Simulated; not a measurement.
# Amorphous P2O5: valence band and core levels, part 2 of 7

Aim: make a small model of amorphous P2O5 and see how disorder spreads its core levels and valence spectrum.

DFT, PBEsol, plane-wave PAW, default files, scalar-relativistic.

So far: Starting point; Relaxation.

## (3) Dynamics at 2200 K

A short run with the thermostat set to 2200 K, starting from rest and too brief to equilibrate, lets the random network rearrange; the cutoff and mesh are cut down, since only a plausible structure is wanted. It starts from the last accepted geometry of the run before, which hadn't met its force target.

Contents of input.yaml:

```yaml
crystal:
  lattice:
    - [7.4285031049, 0.0, 0.0]
    - [0.0, 7.4285031049, 0.0]
    - [0.0, 0.0, 7.4285031049]
  atoms:
    - { symbol: P, position: [0.91858533, 0.49139079, 1.00771958] }
    - { symbol: P, position: [-0.09327168, 0.77618666, 0.31881686] }
    - { symbol: P, position: [0.75110004, 0.20388616, 0.88553924] }
    - { symbol: P, position: [0.53231249, 0.87418352, 0.40802137] }
    - { symbol: P, position: [0.45293378, 0.91967775, 0.9710978] }
    - { symbol: P, position: [0.26608766, 0.55473087, 0.58294638] }
    - { symbol: P, position: [0.59447185, 0.31565619, 0.53430361] }
    - { symbol: P, position: [0.19394863, 0.17556363, 1.0728545] }
    - { symbol: O, position: [0.89891017, 0.60039956, 0.84609603] }
    - { symbol: O, position: [-0.05880148, 0.74145907, 0.507574] }
    - { symbol: O, position: [0.78191823, 0.34931344, 0.45879041] }
    - { symbol: O, position: [0.35840168, 0.78285314, 0.37873969] }
    - { symbol: O, position: [0.61919231, 1.07083, 0.98521975] }
    - { symbol: O, position: [0.28302687, 0.11610361, 0.89536047] }
    - { symbol: O, position: [0.08385996, 0.35656591, 1.01869608] }
    - { symbol: O, position: [0.75426407, 0.36152775, 0.0541525] }
    - { symbol: O, position: [0.9437511, 0.62883167, 0.17514713] }
    - { symbol: O, position: [0.57937352, 0.00898364, 0.54320284] }
    - { symbol: O, position: [0.45672526, 0.49713071, 0.51187957] }
    - { symbol: O, position: [0.69149436, -0.17995617, 0.27543449] }
    - { symbol: O, position: [0.1290229, 0.40883284, 0.48441576] }
    - { symbol: O, position: [0.49122979, 0.80367066, 0.81244443] }
    - { symbol: O, position: [0.60384184, 0.31248059, 0.74858958] }
    - { symbol: O, position: [0.29585368, 0.20054215, 0.23789342] }
    - { symbol: O, position: [0.23574251, 0.57801362, 0.77525161] }
    - { symbol: O, position: [0.04103222, 1.01003727, 1.08234417] }
    - { symbol: O, position: [0.00939059, 0.95988033, 0.27350571] }
    - { symbol: O, position: [0.98891135, 0.37360932, 0.59400204] }
kpoints:
  mp_grid: { grid: [1, 1, 1] }
scf:
  occupations: { method: fermi_dirac, width: 0.1 }
  n_extra_bands: 20
hamiltonian:
  xc: pbesol
  pseudopotentials: { kind: paw }
output:
  forces: true
basis:
  ecutwfc: 320
md:
  timestep: 1.5
  n_steps: 150
  ensemble: nvt_langevin
  temperature: 2200
  seed: 0
```

Run with:

```bash
> dft run input.yaml --threads 3 --pin off --max-ram 8192MiB --backend cpu --events-out ev --progress --plain --runs-dir out
```

Numbers of over 12 decimals in the logs are rounded to 6 here.

What it wrote:

```text
Warning: md: disabling space-group detection — thermal motion breaks the input geometry's symmetry, so no spatial operation reduces the k-mesh or symmetrises the density; time reversal is kept, so that k and −k are solved as one point where they differ and the mesh holds both, and exact exchange and, on two spinor components, a DFT+U term hold to it where the run has them: on two components no moment then forms, and  [...]
[...]
Crystal: 28 atoms, lattice volume = 409.925 Å³
Basis set: ecut = 320 eV, 5377 PW (Γ), exchange–correlation on 90×90×90 points (8 copies of the dense FFT grid, shifted against one another)
Bands: 100, of which v1, the nominal top of the filled ones, is band 80 counted from 1 (79 counted from 0)
Symmetry: 1 space group operations
k-points: 1
[...]
SCF iter   1: F=—  HF=-17119.246012 eV  |F-HF|=—  |Δ(HF+E_count)|=         —  Δρ=2.24e-2  dr2=1.55e0  ethr=1.77e-3  ⟨swp⟩=8.0  Hψ=529  notcnv=0  defer=10
[...]
SCF iter  14: F=-17118.986637 eV  HF=-17118.986637 eV  |F-HF|=1.01e-8  |Δ(HF+E_count)|=   1.81e-8  Δρ=1.83e-6  dr2=1.72e-8  ethr=1.75e-11  ⟨swp⟩=5.0  Hψ=329  notcnv=0
SCF 1 converged in 14 iterations: F = -17118.986637 eV  dr2 = 1.72e-8
[...]
md step     0: t =     0.00 fs  T =     0.0 K  F+E_penalty+E_count = -17118.98663668 eV  E_kin = 0.000000 eV  (14 SCF iters)
[...]
SCF iter   9: F=-17118.989826 eV  HF=-17118.989826 eV  |F-HF|=8.30e-9  |Δ(HF+E_count)|=   3.91e-8  Δρ=2.29e-6  dr2=2.39e-8  ethr=1.75e-11  ⟨swp⟩=6.0  Hψ=365  notcnv=0
SCF 2 converged in 9 iterations: F = -17118.989826 eV  dr2 = 2.39e-8
md step     1: t =     1.50 fs  T =    71.3 K  F+E_penalty+E_count = -17118.98982636 eV  E_kin = 0.258134 eV  (9 SCF iters)
[...]
SCF iter   1: F=—  HF=-17118.999297 eV  |F-HF|=—  |Δ(HF+E_count)|=         —  Δρ=2.04e-3  dr2=8.72e-3  ethr=3.69e-6  ⟨swp⟩=3.0  Hψ=466  notcnv=0
eigensolver tolerance schedule calibrated: the retry pair's looser diagonalisation under-reported the residual by θ = 0.32 (0.11/decade); ethr = c·dr2/N_el runs at the constant in force after the calibration composes with the one it found (an armed cap, an earlier calibration), c = 8.2e-2
[...]
SCF iter   2: F=—  HF=-17118.999638 eV  |F-HF|=—  |Δ(HF+E_count)|=   3.40e-4  Δρ=2.25e-3  dr2=2.44e-2  ethr=3.69e-6  ⟨swp⟩=2.0  Hψ=180  notcnv=0  recentre
[...]
SCF iter  10: F=-17118.997941 eV  HF=-17118.997941 eV  |F-HF|=4.65e-9  |Δ(HF+E_count)|=   1.36e-8  Δρ=1.55e-6  dr2=1.06e-8  ethr=1.44e-11  ⟨swp⟩=6.0  Hψ=348  notcnv=0
SCF 3 converged in 10 iterations: F = -17118.997941 eV  dr2 = 1.06e-8
md step     2: t =     3.00 fs  T =   145.0 K  F+E_penalty+E_count = -17118.99794145 eV  E_kin = 0.524702 eV  (10 SCF iters)
[... from here on, the SCF cycles and remarks between the steps are left out ...]
md step     3: t =     4.50 fs  T =   266.3 K  F+E_penalty+E_count = -17119.00571406 eV  E_kin = 0.963975 eV  (10 SCF iters)
md step     4: t =     6.00 fs  T =   304.8 K  F+E_penalty+E_count = -17118.99460069 eV  E_kin = 1.103117 eV  (11 SCF iters)
md step     5: t =     7.50 fs  T =   320.2 K  F+E_penalty+E_count = -17118.97582292 eV  E_kin = 1.158735 eV  (9 SCF iters)
md step     6: t =     9.00 fs  T =   380.7 K  F+E_penalty+E_count = -17118.93926935 eV  E_kin = 1.377851 eV  (10 SCF iters)
md step     7: t =    10.50 fs  T =   446.6 K  F+E_penalty+E_count = -17118.85976458 eV  E_kin = 1.616423 eV  (10 SCF iters)
md step     8: t =    12.00 fs  T =   466.5 K  F+E_penalty+E_count = -17118.76063338 eV  E_kin = 1.688483 eV  (9 SCF iters)
md step     9: t =    13.50 fs  T =   518.9 K  F+E_penalty+E_count = -17118.65747840 eV  E_kin = 1.877979 eV  (10 SCF iters)
md step    10: t =    15.00 fs  T =   574.4 K  F+E_penalty+E_count = -17118.57653585 eV  E_kin = 2.079019 eV  (12 SCF iters)
md step    11: t =    16.50 fs  T =   558.4 K  F+E_penalty+E_count = -17118.52391372 eV  E_kin = 2.021126 eV  (9 SCF iters)
md step    12: t =    18.00 fs  T =   546.4 K  F+E_penalty+E_count = -17118.49831550 eV  E_kin = 1.977573 eV  (9 SCF iters)
md step    13: t =    19.50 fs  T =   602.6 K  F+E_penalty+E_count = -17118.46995046 eV  E_kin = 2.181118 eV  (9 SCF iters)
md step    14: t =    21.00 fs  T =   640.7 K  F+E_penalty+E_count = -17118.42296842 eV  E_kin = 2.318832 eV  (9 SCF iters)
md step    15: t =    22.50 fs  T =   612.0 K  F+E_penalty+E_count = -17118.41527781 eV  E_kin = 2.214947 eV  (9 SCF iters)
md step    16: t =    24.00 fs  T =   629.0 K  F+E_penalty+E_count = -17118.47606367 eV  E_kin = 2.276695 eV  (9 SCF iters)
md step    17: t =    25.50 fs  T =   642.2 K  F+E_penalty+E_count = -17118.58710501 eV  E_kin = 2.324258 eV  (10 SCF iters)
md step    18: t =    27.00 fs  T =   752.9 K  F+E_penalty+E_count = -17118.72790438 eV  E_kin = 2.724839 eV  (11 SCF iters)
md step    19: t =    28.50 fs  T =   865.3 K  F+E_penalty+E_count = -17118.84311316 eV  E_kin = 3.131668 eV  (9 SCF iters)
md step    20: t =    30.00 fs  T =   907.2 K  F+E_penalty+E_count = -17118.86866354 eV  E_kin = 3.283402 eV  (12 SCF iters)
md step    21: t =    31.50 fs  T =   953.0 K  F+E_penalty+E_count = -17118.76034882 eV  E_kin = 3.449222 eV  (10 SCF iters)
md step    22: t =    33.00 fs  T =   926.6 K  F+E_penalty+E_count = -17118.53864058 eV  E_kin = 3.353781 eV  (11 SCF iters)
md step    23: t =    34.50 fs  T =   774.2 K  F+E_penalty+E_count = -17118.27983575 eV  E_kin = 2.802020 eV  (9 SCF iters)
md step    24: t =    36.00 fs  T =   743.7 K  F+E_penalty+E_count = -17118.07504027 eV  E_kin = 2.691508 eV  (8 SCF iters)
md step    25: t =    37.50 fs  T =   714.6 K  F+E_penalty+E_count = -17117.98856606 eV  E_kin = 2.586459 eV  (10 SCF iters)
md step    26: t =    39.00 fs  T =   733.6 K  F+E_penalty+E_count = -17118.07595611 eV  E_kin = 2.655017 eV  (9 SCF iters)
md step    27: t =    40.50 fs  T =   802.9 K  F+E_penalty+E_count = -17118.25537082 eV  E_kin = 2.905978 eV  (8 SCF iters)
md step    28: t =    42.00 fs  T =   931.7 K  F+E_penalty+E_count = -17118.36571518 eV  E_kin = 3.372139 eV  (8 SCF iters)
md step    29: t =    43.50 fs  T =  1028.4 K  F+E_penalty+E_count = -17118.33193100 eV  E_kin = 3.721900 eV  (7 SCF iters)
md step    30: t =    45.00 fs  T =  1056.8 K  F+E_penalty+E_count = -17118.20901971 eV  E_kin = 3.824699 eV  (11 SCF iters)
md step    31: t =    46.50 fs  T =  1185.0 K  F+E_penalty+E_count = -17118.01759600 eV  E_kin = 4.288733 eV  (8 SCF iters)
md step    32: t =    48.00 fs  T =  1189.4 K  F+E_penalty+E_count = -17117.81948473 eV  E_kin = 4.304708 eV  (9 SCF iters)
md step    33: t =    49.50 fs  T =  1213.5 K  F+E_penalty+E_count = -17117.70731726 eV  E_kin = 4.392084 eV  (9 SCF iters)
md step    34: t =    51.00 fs  T =  1290.5 K  F+E_penalty+E_count = -17117.69125638 eV  E_kin = 4.670669 eV  (9 SCF iters)
md step    35: t =    52.50 fs  T =  1349.1 K  F+E_penalty+E_count = -17117.69697549 eV  E_kin = 4.882841 eV  (9 SCF iters)
md step    36: t =    54.00 fs  T =  1341.8 K  F+E_penalty+E_count = -17117.64240202 eV  E_kin = 4.856395 eV  (9 SCF iters)
md step    37: t =    55.50 fs  T =  1179.6 K  F+E_penalty+E_count = -17117.52124641 eV  E_kin = 4.269267 eV  (10 SCF iters)
md step    38: t =    57.00 fs  T =  1094.8 K  F+E_penalty+E_count = -17117.34523897 eV  E_kin = 3.962469 eV  (9 SCF iters)
md step    39: t =    58.50 fs  T =  1073.3 K  F+E_penalty+E_count = -17117.16522457 eV  E_kin = 3.884506 eV  (10 SCF iters)
[...]
md step    45: t =    67.50 fs  T =  1164.1 K  F+E_penalty+E_count = -17117.03688813 eV  E_kin = 4.213347 eV  (11 SCF iters)
md step    46: t =    69.00 fs  T =  1352.4 K  F+E_penalty+E_count = -17117.16039730 eV  E_kin = 4.894632 eV  (9 SCF iters)
md step    47: t =    70.50 fs  T =  1485.8 K  F+E_penalty+E_count = -17117.24196922 eV  E_kin = 5.377399 eV  (12 SCF iters)
md step    48: t =    72.00 fs  T =  1534.1 K  F+E_penalty+E_count = -17117.29136571 eV  E_kin = 5.552415 eV  (12 SCF iters)
md step    49: t =    73.50 fs  T =  1522.2 K  F+E_penalty+E_count = -17117.35734309 eV  E_kin = 5.509206 eV  (12 SCF iters)
md step    50: t =    75.00 fs  T =  1581.3 K  F+E_penalty+E_count = -17117.48467200 eV  E_kin = 5.722993 eV  (18 SCF iters)
md step    51: t =    76.50 fs  T =  1680.6 K  F+E_penalty+E_count = -17117.65210406 eV  E_kin = 6.082606 eV  (12 SCF iters)
md step    52: t =    78.00 fs  T =  1789.8 K  F+E_penalty+E_count = -17117.82480815 eV  E_kin = 6.477706 eV  (12 SCF iters)
md step    53: t =    79.50 fs  T =  1912.4 K  F+E_penalty+E_count = -17117.92915253 eV  E_kin = 6.921344 eV  (13 SCF iters)
md step    54: t =    81.00 fs  T =  1898.9 K  F+E_penalty+E_count = -17117.97034744 eV  E_kin = 6.872573 eV  (12 SCF iters)
md step    55: t =    82.50 fs  T =  1943.3 K  F+E_penalty+E_count = -17118.05487382 eV  E_kin = 7.033313 eV  (15 SCF iters)
SCF iter   1: F=—  HF=-17118.217260 eV  |F-HF|=—  |Δ(HF+E_count)|=         —  Δρ=1.94e-3  dr2=1.72e-2  ethr=9.78e-5  ⟨swp⟩=4.0  Hψ=246  notcnv=0  defer=11
[...]
SCF iter  15: F=-17118.215274 eV  HF=-17118.215274 eV  |F-HF|=1.01e-8  |Δ(HF+E_count)|=  5.38e-10  Δρ=1.95e-6  dr2=1.47e-8  ethr=1.75e-11  ⟨swp⟩=4.0  Hψ=302  notcnv=0
SCF 57 converged in 15 iterations: F = -17118.215274 eV  dr2 = 1.47e-8
md step    56: t =    84.00 fs  T =  1952.1 K  F+E_penalty+E_count = -17118.21527402 eV  E_kin = 7.065082 eV  (15 SCF iters)
SCF iter   1: F=—  HF=-17118.414882 eV  |F-
```

Wall time 3.8 min (3 threads of Intel Xeon at 2.80GHz (Skylake/Cascade Lake), shared host); peak memory 0.43 GiB.

Rows from the run:

| time (fs) | T (K) | potential (meV/atom) |
| --- | --- | --- |
| 0.0 | 0 | 0.0 |
| 15.0 | 574 | 14.6 |
| 30.0 | 907 | 4.2 |
| 45.0 | 1057 | 27.8 |
| 60.0 | 1036 | 70.5 |
| 75.0 | 1581 | 53.6 |
| 90.0 | 1941 | 14.7 |
| 105.0 | 2272 | 24.1 |
| 120.0 | 1777 | 78.2 |
| 135.0 | 2131 | 2.6 |
| 150.0 | 2783 | -16.9 |
| 165.0 | 2417 | 45.3 |
| 180.0 | 2523 | 28.1 |
| 195.0 | 2484 | 30.9 |
| 210.0 | 2262 | 75.1 |
| 225.0 | 2281 | 141.7 |

Mean square displacement at the end: P 0.77 Å², O 1.7 Å².

Positions (Å) and forces (eV/Å) at 225.0 fs:

```xyz
28
Lattice="7.429 0.000 0.000 0.000 7.429 0.000 0.000 0.000 7.429" Properties=species:S:1:pos:R:3:forces:R:3 pbc="T T T"
P     7.117    4.583    7.290   -3.055   -0.117   -0.905
P    -0.470    5.602    2.586    1.576    5.694    4.093
P     5.924    1.968    5.994    2.293   -0.080    0.225
P     4.175    6.503    2.080   -5.561   -0.264   -1.560
P     4.289    7.001    6.132   -2.747   -1.083    2.463
P     3.739    4.804    4.513   -3.223    3.718    1.160
P     4.563    1.924    3.004    1.883    0.352    3.484
P     1.433    1.965    6.872   -2.741    2.037   -1.544
O     6.397    5.533    6.416    1.486    0.460    0.787
O    -1.106    4.705    3.558    0.846   -0.263   -0.786
O     5.068    2.649    1.861    0.652   -0.174   -1.015
O     3.460    5.684    3.249   -0.951   -1.322   -3.318
O     5.316    8.053    6.632    0.115    2.142    2.114
O     2.648    2.475    6.266    1.562   -0.793   -1.627
O     0.712    3.554    7.107    3.060   -1.782   -0.613
O     5.794    3.308   -0.433   -1.031   -3.886   -2.666
O     7.596    5.159    1.277   -1.371   -3.253   -4.682
O     3.788    0.631    2.834   -0.695    0.684    0.029
O     4.363    3.523    3.978   -1.459   -0.917    1.636
O     5.580   -0.615    2.325    6.778   -1.323    0.111
O     1.408    2.434    3.699    0.092   -0.484   -0.482
O     4.659    6.409    4.813    2.991   -0.889   -0.007
O     5.578    1.339    4.513   -2.673    3.234   -2.679
O     1.307    1.136    0.602   -0.434   -1.359    1.598
O     2.592    5.298    5.423    1.892   -3.076   -0.699
O    -0.056    8.870    5.773    3.309    2.016    2.070
O     0.684    6.596    2.690   -1.322   -0.285    2.170
O     9.146    1.399    3.123   -1.273    1.011    0.642
```

From the last frames. The pair distribution g(r) by r; read off at these points:

| r (Å) | O–O | O–P | P–P |
| --- | --- | --- | --- |
| 0.03 | 0 | 0 | 0 |
| 0.16 | 0 | 0 | 0 |
| 0.29 | 0 | 0 | 0 |
| 0.42 | 0 | 0 | 0 |
| 0.62 | 0 | 0 | 0 |
| 0.75 | 0 | 0 | 0 |
| 0.88 | 0 | 0 | 0 |
| 1.01 | 0 | 0 | 0 |
| 1.14 | 0 | 0 | 0 |
| 1.27 | 1.17 | 0 | 0 |
| 1.40 | 0 | 1.20 | 0 |
| 1.53 | 0 | 8.23 | 0 |
| 1.72 | 0 | 2.64 | 0 |
| 1.85 | 0 | 1.94 | 0 |
| 1.98 | 0 | 0.200 | 0 |
| 2.11 | 0.703 | 0 | 0 |
| 2.24 | 1.81 | 0 | 0 |
| 2.37 | 2.73 | 0 | 0 |
| 2.50 | 2.00 | 0.188 | 0 |
| 2.70 | 1.38 | 0.485 | 0 |
| 2.76 | 1.60 | 0.462 | 0.257 |
| 2.83 | 0.981 | 0.638 | 2.21 |
| 2.96 | 1.40 | 0.538 | 2.69 |
| 3.09 | 0.691 | 0.452 | 2.88 |
| 3.22 | 0.939 | 0.379 | 1.33 |
| 3.35 | 1.09 | 1.33 | 2.45 |
| 3.48 | 0.674 | 1.36 | 0 |
| 3.67 | 0.488 | 1.37 | 0.291 |
| 3.80 | 0.911 | 2.28 | 0.678 |
| 3.93 | 0.913 | 1.32 | 1.01 |
| 4.06 | 1.08 | 1.26 | 0.713 |
| 4.19 | 1.09 | 0.825 | 0.558 |
| 4.26 | 1.33 | 0.865 | 0.541 |
| 4.32 | 0.890 | 0.944 | 0.210 |
| 4.45 | 1.12 | 1.03 | 1.29 |
| 4.58 | 0.941 | 0.653 | 0.653 |
| 4.78 | 0.687 | 1.13 | 1.55 |
| 4.91 | 0.912 | 0.488 | 1.30 |
| 5.04 | 1.30 | 1.22 | 0.309 |
| 5.17 | 0.869 | 1.28 | 2.06 |

Beyond half the shortest lattice vector, 3.7 Å, g(r) counts periodic images.

This step gave:

- free energy: -17115.0183 eV
- energy at zero smearing: -17114.8517 eV
- smearing term TS: 0.3334 eV
- Fermi energy: 3.308 eV
- symmetry operations: 1

[end of part 2 of 7]

[Logs are printed without paths, hosts, clocks, repeated set-up lines and the standing remarks that a program may print on its own settings, such as how far it seeks lower states.]

[Hosts, paths, dates, database ids (printed as entryN), source tags and the programs' standing remarks are cut or masked in the printed files.]

[Maps of the electrostatic potential energy from the program leave out the sawtooth potential of an applied field or a dipole correction, so their vacuum need not be flat; work functions include it.]
